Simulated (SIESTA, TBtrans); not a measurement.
# 17 atomic layers of ZnSe(001), Se-terminated, between Au(100) leads (relaxed at zero bias, lead layers held): electron transport, part 2 of 2

Which level of theory is enough for the transmission of 17 atomic layers of ZnSe(001), Se-terminated, between Au(100) leads (relaxed at zero bias, lead layers held)? The current runs along the third cell vector; the first and last atoms are layers of the leads.

SIESTA 5.4.2 and TBtrans 5.4.2; PBE, numerical atomic orbitals (DZP), PseudoDojo norm-conserving files converted to PSML; other levels are named step by step (the session's first sound run).

So far, conductance (G₀): step 5 (transmission at zero bias, case PBE, DZP, periodic) 5.4e-4. Also open channels of the lead: step 5 1.92.

## (6) Self-consistent junction, 0 V, case basis SZP

This step: PBE, numerical atomic orbitals (SZP), PseudoDojo norm-conserving files converted to PSML; periodic run of the junction (SIESTA 5.4.2).

Changed here: basis SZP. A smaller basis is cheaper as a rule and a larger one more complete; the conductance shows what that is worth. The electrode was run again at this level first.

DEV.fdf reads:

```
SystemLabel DEV
NumberOfAtoms 43
NumberOfSpecies 3
%block ChemicalSpeciesLabel
  1 79 Au
  2 34 Se
  3 30 Zn
%endblock ChemicalSpeciesLabel
LatticeConstant 1.0 Ang
%block LatticeVectors
  4.170000 0.000000 0.000000
  0.000000 4.170000 0.000000
  0.000000 0.000000 50.652576
%endblock LatticeVectors
AtomicCoordinatesFormat Ang
%block AtomicCoordinatesAndAtomicSpecies
  0.000000 0.000000 1.042500 1
  2.085000 2.085000 1.042500 1
  2.085000 0.000000 3.127500 1
  0.000000 2.085000 3.127500 1
  0.000000 0.000000 5.212500 1
  2.085000 2.085000 5.212500 1
  2.085000 0.000000 7.297500 1
  0.000000 2.085000 7.297500 1
  0.000000 0.000000 9.312534 1
  2.085000 2.085000 9.307152 1
  2.085000 -0.000000 11.245761 1
  -0.000000 2.085000 11.411727 1
  0.000000 0.000000 13.252703 2
  2.085000 0.000000 14.614949 3
  2.085000 2.085000 15.949154 2
  0.000000 2.085000 17.317066 3
  -0.000000 0.000000 18.697353 2
  2.085000 0.000000 20.092591 3
  2.085000 2.085000 21.491460 2
  0.000000 2.085000 22.890558 3
  -0.000000 0.000000 24.289594 2
  2.085000 0.000000 25.686556 3
  2.085000 2.085000 27.083119 2
  -0.000000 2.085000 28.476701 3
  -0.000000 0.000000 29.869057 2
  2.085000 0.000000 31.247755 3
  2.085000 2.085000 32.615065 2
  0.000000 2.085000 33.950831 3
  0.000000 -0.000000 35.319411 2
  2.085000 0.000000 37.169529 1
  0.000000 2.085000 37.324500 1
  -0.000000 0.000000 39.272725 1
  2.085000 2.085000 39.281592 1
  2.085000 -0.000000 41.318052 1
  -0.000000 2.085000 41.319574 1
  0.000000 0.000000 43.355076 1
  2.085000 2.085000 43.355076 1
  2.085000 0.000000 45.440076 1
  0.000000 2.085000 45.440076 1
  0.000000 0.000000 47.525076 1
  2.085000 2.085000 47.525076 1
  2.085000 0.000000 49.610076 1
  0.000000 2.085000 49.610076 1
%endblock AtomicCoordinatesAndAtomicSpecies
XC.Functional GGA
XC.Authors PBE
PAO.BasisSize SZP
PAO.EnergyShift 0.01 Ry
PAO.SplitNorm 0.15
Mesh.Cutoff 300 Ry
ElectronicTemperature 300 K
Spin non-polarized
MaxSCFIterations 200
SCF.MustConverge true
SCF.DM.Tolerance 0.0001
SCF.H.Tolerance 0.001 eV
SCF.Mixer.Method Pulay
SCF.Mixer.Weight 0.05
SCF.Mixer.History 10
WriteMullikenPop 1
%block kgrid.MonkhorstPack
  6 0 0 0.0
  0 6 0 0.0
  0 0 2 0.0
%endblock kgrid.MonkhorstPack
%block TS.Elecs
  Left
  Right
%endblock TS.Elecs
%block TS.Elec.Left
  HS ELEC.TSHS
  DM-init bulk
  chemical-potential Left
  semi-inf-direction -A3
  electrode-position 1
  bulk true
  Eta 0.0001 eV
  Out-of-core true
  tbt.Out-of-core false
%endblock TS.Elec.Left
%block TS.Elec.Right
  HS ELEC.TSHS
  DM-init bulk
  chemical-potential Right
  semi-inf-direction +A3
  electrode-position end -1
  bulk true
  Eta 0.0001 eV
  Out-of-core true
  tbt.Out-of-core false
%endblock TS.Elec.Right
%block TS.ChemPots
  Left
  Right
%endblock TS.ChemPots
%block TS.ChemPot.Left
  mu V/2
  contour.eq
    begin
      C-Left
      T-Left
    end
%endblock TS.ChemPot.Left
%block TS.Contour.C-Left
  part circle
  from -150.0 eV + V/2 to -10 kT + V/2
  points 40
  method g-legendre
%endblock TS.Contour.C-Left
%block TS.Contour.T-Left
  part tail
  from prev to inf
  points 10
  method g-fermi
%endblock TS.Contour.T-Left
%block TS.ChemPot.Right
  mu -V/2
  contour.eq
    begin
      C-Right
      T-Right
    end
%endblock TS.ChemPot.Right
%block TS.Contour.C-Right
  part circle
  from -150.0 eV - V/2 to -10 kT - V/2
  points 40
  method g-legendre
%endblock TS.Contour.C-Right
%block TS.Contour.T-Right
  part tail
  from prev to inf
  points 10
  method g-fermi
%endblock TS.Contour.T-Right
TS.Elecs.Neglect.Principal true
TS.Contours.Eq.Pole 2.5 eV
%block TS.Contours.nEq
  neq
%endblock TS.Contours.nEq
%block TS.Contour.nEq.neq
  part line
  from -|V|/2 - 5 kT to |V|/2 + 5 kT
  delta 0.02 eV
  method mid-rule
%endblock TS.Contour.nEq.neq
Diag.ParallelOverK true
SaveElectrostaticPotential true
DM.UseSaveDM true
SolutionMethod diagon
TS.HS.Save true
```

On the command line:

```sh
OMP_NUM_THREADS=1 mpirun -n 4 siesta DEV.fdf > szp.scf0.out
```

The job ended after 5.1 min (4 MPI ranks of Arm Neoverse V2, shared host; peak memory 1.2 GiB).

This step gave:

| Property | Result |
| --- | --- |
| free energy | -179975.2822 eV |
| Fermi energy | -1.789 eV |
| orbitals | 568 |
| lead step | -0.02181 eV |

Counted from each run's Fermi level, the end layer's on-site energies lie 0.022 eV from those of the bulk electrode, a small step on average. The largest force on an atom between the electrode layers is 0.48 eV/Å.

## (7) Transmission at zero bias, case basis SZP

This step: PBE, numerical atomic orbitals (SZP), PseudoDojo norm-conserving files converted to PSML; Hamiltonian of the periodic cell between leads' self-energies (TBtrans 5.4.2).

TBT.fdf reads:

```
TS.Voltage 0 eV
TBT.HS DEV.TSHS
%block TBT.k
  12 0 0 0.0
  0 12 0 0.0
  0 0 1 0.0
%endblock TBT.k
%block TBT.Contour.line
  from -1.02 eV to 1.02 eV
  delta 0.04 eV
  method mid-rule
%endblock TBT.Contour.line
TBT.T.Bulk true
TBT.DOS.Gf true
TBT.T.Eig 0
TBT.Elecs.Eta 0.0001 eV
%include DEV.fdf
```

On the command line:

```sh
OMP_NUM_THREADS=1 mpirun -n 4 tbtrans TBT.fdf > szp.tbt0.out
```

Wall time 2 min (4 MPI ranks); peak memory 0.2 GiB.

Numbers from this step:

```
transmission at the Fermi level : 5.83e-6
open channels of the lead       : 1.868
conductance                     : 5.87e-6 G₀
conductance per area            : 2.62e9 S/m²
thermopower                     : 7.300 μV/K
```

One spin. The transmission by energy, zero at the Fermi level:

| energy (eV) | transmission |
| --- | --- |
| -1.000 | 7.1e-4 |
| -0.960 | 4.2e-4 |
| -0.880 | 1.8e-4 |
| -0.840 | 1.7e-4 |
| -0.800 | 2.4e-4 |
| -0.760 | 4.6e-4 |
| -0.720 | 3.7e-4 |
| -0.680 | 1.0e-4 |
| -0.640 | 3.5e-5 |
| -0.560 | 2.2e-5 |
| -0.520 | 2.1e-5 |
| -0.440 | 1.8e-5 |
| -0.400 | 2.0e-5 |
| -0.360 | 1.3e-5 |
| -0.280 | 9.5e-6 |
| -0.240 | 8.6e-6 |
| -0.200 | 7.8e-6 |
| -0.120 | 6.8e-6 |
| -0.080 | 6.4e-6 |
| -0.040 | 6.1e-6 |
| 0.000 | 5.8e-6 |
| 0.040 | 5.6e-6 |
| 0.080 | 5.5e-6 |
| 0.120 | 5.4e-6 |
| 0.200 | 5.3e-6 |
| 0.240 | 5.3e-6 |
| 0.280 | 5.3e-6 |
| 0.360 | 5.5e-6 |
| 0.400 | 5.6e-6 |
| 0.440 | 5.8e-6 |
| 0.520 | 6.3e-6 |
| 0.560 | 6.7e-6 |
| 0.640 | 7.5e-6 |
| 0.680 | 8.1e-6 |
| 0.720 | 8.7e-6 |
| 0.800 | 1.0e-5 |
| 0.840 | 1.1e-5 |
| 0.880 | 1.2e-5 |
| 0.960 | 1.5e-5 |
| 1.000 | 1.7e-5 |

The conductance is 5.9e-6 G0, 0.011 times that of the case PBE, DZP, periodic. The thermopower is positive, since T(E) falls through the Fermi level. Per area that is a resistance of 382 Ω µm².

## (8) The ladder of levels

This step: transmission of one junction over levels of basis, functional and code, with cost (SIESTA post-processed).

The levels are set side by side. They share one geometry, unless a row names other leads, so they differ by the settings that each row names.

Times from shared hosts. Ladder, by row:

| level | program | T at E_F, sum over listed spins | conductance (G0) | r.m.s. of T(E) from the first row | core-minutes, all zero-bias steps |
| --- | --- | --- | --- | --- | --- |
| PBE, DZP, periodic | TBtrans | 5.30e-4 | 5.39e-4 | 0 | 86.99 |
| basis SZP | TBtrans | 5.83e-6 | 5.87e-6 | 0.009462 | 29.14 |

1e-10 stands for smaller values and for energies where a level's lead has no channel. Transmission against energy, zero at the Fermi level:

| energy (eV) | PBE, DZP, periodic | basis SZP |
| --- | --- | --- |
| -1.000 | 0.00420 | 7.1e-4 |
| -0.960 | 0.00316 | 4.2e-4 |
| -0.880 | 0.00186 | 1.8e-4 |
| -0.840 | 0.00148 | 1.7e-4 |
| -0.800 | 0.00131 | 2.4e-4 |
| -0.720 | 0.00310 | 3.7e-4 |
| -0.680 | 0.00146 | 1.0e-4 |
| -0.640 | 0.00142 | 3.5e-5 |
| -0.560 | 6.1e-4 | 2.2e-5 |
| -0.520 | 5.5e-4 | 2.1e-5 |
| -0.440 | 4.8e-4 | 1.8e-5 |
| -0.400 | 4.5e-4 | 2.0e-5 |
| -0.360 | 4.4e-4 | 1.3e-5 |
| -0.280 | 4.1e-4 | 9.5e-6 |
| -0.240 | 4.1e-4 | 8.6e-6 |
| -0.200 | 4.2e-4 | 7.8e-6 |
| -0.120 | 4.4e-4 | 6.8e-6 |
| -0.080 | 4.6e-4 | 6.4e-6 |
| -0.040 | 4.9e-4 | 6.1e-6 |
| 0.000 | 5.3e-4 | 5.8e-6 |
| 0.040 | 5.8e-4 | 5.6e-6 |
| 0.080 | 6.5e-4 | 5.5e-6 |
| 0.120 | 7.3e-4 | 5.4e-6 |
| 0.200 | 9.8e-4 | 5.3e-6 |
| 0.240 | 0.00117 | 5.3e-6 |
| 0.280 | 0.00143 | 5.3e-6 |
| 0.360 | 0.00228 | 5.5e-6 |
| 0.400 | 0.00297 | 5.6e-6 |
| 0.440 | 0.00392 | 5.8e-6 |
| 0.520 | 0.00648 | 6.3e-6 |
| 0.560 | 0.00758 | 6.7e-6 |
| 0.640 | 0.00809 | 7.5e-6 |
| 0.680 | 0.00836 | 8.1e-6 |
| 0.720 | 0.00985 | 8.7e-6 |
| 0.800 | 0.0183 | 1.0e-5 |
| 0.840 | 0.0257 | 1.1e-5 |
| 0.880 | 0.0304 | 1.2e-5 |
| 0.960 | 0.0251 | 1.5e-5 |
| 1.000 | 0.0224 | 1.7e-5 |

## (9) Outcome

```json
{
  "conductance, PBE, DZP, periodic": "5.4e-4 G₀",
  "conductance, basis SZP": "5.9e-6 G₀",
  "largest force component left on a free atom in the relaxation shown, at its settings": "0.0966 eV/Å"
}
```

What this shows: The conductance is 5.4e-4 G0 by PBE, DZP, periodic and spans 5.9e-6 (basis SZP) to 5.4e-4 G0 (PBE, DZP, periodic) over the 2 levels of the ladder counted here; side tests aren't counted. So the choice decides the result. In the case PBE, DZP, periodic the junction passes 0.028 % of what the lead's channels allow, which is tunnelling. Among rungs that give a conductance the cost spans 29 to 87 core-minutes on shared hosts, where costs within about 30 % count as alike and the number of cycles enters too; no other level comes within 10 % of the conductance by PBE, DZP, periodic. The transverse mesh and the energy step were not refined, so the conductance is not shown to be converged. The barrier is strained to the lead's lattice, with one termination and registry; semilocal functionals give it too small a gap. Spin-orbit coupling is left out. Of the session's 8 records, 1 is not shown: repeated electrode runs and relaxations, cycles of the same form as earlier ones, some side tests of settings, or summaries that rest on unsound runs.

[Logs are printed without paths, hosts, clocks, repeated set-up lines and the standing remarks that a program may print on its own settings, such as how far it seeks lower states.]

[Hosts, paths, dates, database ids (printed as entryN), source tags and the programs' standing remarks are cut or masked in the printed files.]
